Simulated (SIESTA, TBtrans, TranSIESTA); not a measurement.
# Current through an iron chain with one bond stretched by 2.0 Å at −0.9 V bias: rigid zero-bias transmission against the self-consistent potential

## What is wanted

A current is needed for an atomic contact under working bias: a straight iron chain, hypothetical and unrelaxed, with one bond drawn out by 2.0 Å and a voltage of −0.9 V between its two halves. Solving the potential afresh at each bias is costly, whereas the zero-bias transmission is computed once. This memo finds the current from that single curve and tests whether the short cut is good enough here.

## From Landauer to a five-point sum

For coherent, elastic transport between two leads, the current is

$$I=\frac{2e}{h}\int T(E,V)\,[f_L(E)-f_R(E)]\,dE .$$

Here $e$ is the magnitude of the electron charge and $T$ is the transmission per spin. The chain is magnetic, so $T$ is the mean of the two spins and the factor 2 restores their sum. A positive $I$ means electrons running from left to right.

**Even split.** The chemical potentials are set to $\mu_{L,R}=E_F\pm eV/2$. The two halves of the chain are mirror images, so this is the natural choice.

**Rigid transmission.** $T(E,V)$ is replaced by $T(E,0)$. This is the approximation on trial.

**Sharp Fermi edges.** At 300 K the thermal energy is about 0.03 eV, small beside the 0.9 eV window. Then $f_L-f_R$ is a box between the chemical potentials, and with $G_0=2e^2/h$

$$I=\frac{G_0}{e}\int_{\mu_R}^{\mu_L}T(E,0)\,dE=G_0\,\bar T\,V,$$

where $\bar T$ is the mean transmission in the window.

Measuring $E$ from the Fermi level and expanding $T=T(E_F)+T'E+\tfrac12T''E^2+\dots$ gives

$$\int_{-eV/2}^{eV/2}T\,dE=T(E_F)\,eV+\frac{T''(eV)^3}{24}+\dots$$

$$I=G_0\,T(E_F)\,V+\frac{G_0\,e^2\,T''V^3}{24}+\dots$$

The slope $T'$ drops out because the window is centred. Reversing $V$ exchanges the limits of the integral, so $I(-V)=-I(V)$ and the model cannot rectify. Nothing is lost by that here, since the mirror symmetry forbids rectification anyway.

For the integral itself, take three points spaced by $\Delta$ and lay a parabola $b+cx+dx^2$ through them, with $x$ measured from the middle one. Its integral is $2\Delta b+\tfrac23 d\Delta^3$. Since $b=T_m$ and $2d\Delta^2=T_-+T_+-2T_m$, this equals

$$\frac{\Delta}{3}\,(T_-+4T_m+T_+).$$

Two such panels cover the window of width $4\Delta$. Adding them and dividing by the width gives

$$\bar T=\frac{T_0+4T_1+2T_2+4T_3+T_4}{12}.$$

## Inputs, and a reason for caution

| quantity | symbol | value | unit | origin |
| --- | --- | --- | --- | --- |
| bias | $V$ | −0.9 | V | chosen condition |
| electronic temperature of the leads | $\Theta$ | 300 | K | computed [1] |
| zero-bias transmission at -0.450 eV from the Fermi level, mean of the two spins | $T_0$ | 0.3458 | – | computed [1] |
| zero-bias transmission at -0.225 eV from the Fermi level, mean of the two spins | $T_1$ | 0.3781 | – | computed [1] |
| zero-bias transmission at +0.000 eV from the Fermi level, mean of the two spins | $T_2$ | 0.4172 | – | computed [1] |
| zero-bias transmission at +0.225 eV from the Fermi level, mean of the two spins | $T_3$ | 0.4633 | – | computed [1] |
| zero-bias transmission at +0.450 eV from the Fermi level, mean of the two spins | $T_4$ | 0.5157 | – | computed [1] |
| band edges of the lead in the range that matters, with its channels per spin below and above | $\text{edges}$ | +0.04 eV: 2.5 to 3.5; +0.54 eV: 3.5 to 2.5 | – | computed [1] |
| level of the transmission function | $\text{level}$ | LDA, DZP atomic-orbital basis | – | computed [1] |

[1] Computed: TBtrans 5.4.2, LDA, numerical atomic orbitals (DZP), PseudoDojo norm-conserving files converted to PSML; open system by non-equilibrium Green functions.

Constants: $G_0$ = 7.7481×10⁻⁵ S.

The lead temperature and the level of the transmission function are settings chosen for the calculation, although the origin column lists them as computed. The transmissions and the band edges are its results.

The leads are themselves monatomic chains with narrow bands, and their number of open channels changes close to the Fermi level.

open channels per spin of a lead; under bias the window reaches from −eV to 0 in the lead with the higher level and from 0 to eV in the other (computed: TBtrans 5.4.2, LDA, numerical atomic orbitals (DZP), PseudoDojo norm-conserving files converted to PSML; open system by non-equilibrium Green functions):

| E − μ of the lead (eV) | channels |
| --- | --- |
| −0.900 | 2.50 |
| −0.450 | 2.50 |
| 0 | 2.50 |
| 0.450 | 3.49 |
| 0.900 | 2.50 |

The extra channels lie between 0.04 and 0.54 eV above each lead's own Fermi level. At zero bias they coincide in the two leads. Under bias one lead moves up by 0.45 eV and the other down by the same amount, which puts the extra channels at 0.49 to 0.99 eV in the first and at −0.41 to 0.09 eV in the second. They no longer overlap anywhere. If they carried a good part of the current, the rigid curve would overestimate it.

## Working

Linear response uses only the value at the Fermi level:

$$I_{lin}=G_0T_2V=(7.7481\times10^{-5}\ \text{S})\times0.4172\times(-0.9\ \text{V})\times10^{6}\ \text{µA/A}=-29.1\ \text{µA}.$$

The mean over the window is

$$\bar T=\frac{0.3458+4\times0.3781+2\times0.4172+4\times0.4633+0.5157}{12}=0.4218,$$

and the current from the rigid transmission follows:

$$I_{rigid}=(7.7481\times10^{-5}\ \text{S})\times0.4218\times(-0.9\ \text{V})\times10^{6}\ \text{µA/A}=-29.4\ \text{µA}.$$

The minus sign says that electrons run from the right lead to the left. The non-linearity is slight:

$$\frac{I_{rigid}}{I_{lin}}=\frac{0.4218}{0.4172}=1.01.$$

The transmission rises by about half from the bottom of the window to the top, but that is nearly all slope, which cancels. Only the weak upward curvature remains.

The power is

$$P=I_{rigid}V=(-29.4\ \text{µA})\times(-0.9\ \text{V})=26.5\ \text{µW}.$$

In elastic transport all of it is released in the leads, not at the stretched bond.

## Against the potential solved under bias

| quantity | estimate | reference | unit | estimate less reference |
| --- | --- | --- | --- | --- |
| current, rigid transmission | −29.4 | −29.6 (a) | µA | +0.20 (+0.7 %) |
| current, linear response | −29.1 | −29.6 (a) | µA | +0.50 (+1.7 %) |
| five-point rule against the fine integral of the same rigid transmission with Fermi functions | −29.4 | −29.4 (a) | µA | 0 (+0.0 %) |

(a) Full calculation, as in [1].

The reference current comes from non-equilibrium Green functions with density and potential made self-consistent at this bias, at the same LDA level and in the same geometry. Two programs share this work: TranSIESTA solves for the density and potential, and TBtrans, the only one named in [1], then takes the finished Hamiltonian and returns the transmission and current. The rigid estimate is 0.2 µA too small in magnitude, or 0.7 %. The five-point rule agrees with the fine integral using Fermi functions, so the miss belongs to the rigid transmission.

transmission in the bias window at zero bias and in the run under bias (belongs to the reference; energies from the mean of the two chemical potentials) (computed: TBtrans 5.4.2, LDA, numerical atomic orbitals (DZP), PseudoDojo norm-conserving files converted to PSML; open system by non-equilibrium Green functions):

| E (eV) | T, zero bias | T, under bias |
| --- | --- | --- |
| −0.450 | 0.346 | 0.347 |
| −0.225 | 0.378 | 0.381 |
| 0 | 0.417 | 0.421 |
| 0.225 | 0.463 | 0.467 |
| 0.450 | 0.516 | 0.518 |

The table shows the cause. Under bias the transmission is higher at all five energies, by 0.001 to 0.004, which has the sign and size of the miss. The rigid curve therefore succeeds because the transmission hardly changes, not because gains and losses cancel across the window.

It also settles the worry about the sliding bands. At 0.225 and 0.450 eV both leads offer the extra channels at zero bias and neither does under bias, yet the transmission does not fall. Nor does the zero-bias curve show a step where these channels open. They contribute almost nothing across the gap, as one would expect of compact d states facing each other over a long bond; the current is probably carried by more extended, s-like states.

Mirror symmetry helps as well. It makes $T(E,V)$ even in $V$, so for a smooth response its first change goes as $V^2$ and alters the current at order $V^3$, the same order as the curvature term. Of the 0.5 µA missed by linear response, the rigid integral recovers 0.3 µA and the change of $T$ under bias supplies the rest.

## Answer and its doubt

For this model junction, use −29.4 µA from the rigid transmission, or −29.6 µA where the self-consistent value is at hand. The difference is too small to justify a new potential at this bias.

The doubt about a real contact is far larger. The gap is unrelaxed and treated in LDA with a modest orbital basis, and the current is proportional to the transmission. As an illustration, an error of 30 % in $T$ throughout the window would shift the result by about 9 µA. To do better, one should relax the contact, attach bulk-like iron electrodes and add diffuse orbitals in the gap. The matching experiment is a set of current–voltage curves from a break junction at known displacement.

## Where the formula holds

- **Bias:** The rigid integral holds while the bands that carry the current overlap throughout the window and the potential barely reshapes the gap. Beyond that, $T(E,V)$ must be solved self-consistently, and shrinking band overlap can make the current fall as the bias rises.
- **Temperature:** The box needs a thermal energy well below $e|V|$. Otherwise the Fermi functions stay in the integral. Strong vibrations call for inelastic transport.
- **Size:** The contact must be shorter than the distance over which electrons lose phase or energy. Much longer wires with frequent scattering approach Ohm's law.
- **Coupling:** With further stretching the contact becomes a tunnel junction, and at high field the barrier itself is deformed. If a weakly coupled atom or cluster sits in the gap, charging can take over and electrons pass one at a time.

Measured cost of this study's runs, whether or not they are used above (LDA, spin-polarised, Fe, k-mesh 1×1×2, basis DZP, transverse mesh 1×1), all on 4 MPI ranks of Arm Neoverse V2, shared host:

| program | run | atoms | runs | wall time |
| --- | --- | --- | --- | --- |
| SIESTA | SCF | 4 | 1 | 3.5 s |
| TranSIESTA | SCF | 12 | 4 | 20 to 23 s each |
| TBtrans | transmission | 12 | 2 | 4.2 s each |

Each time is that of one step. Some steps read the files of earlier runs, which need not all be listed here.
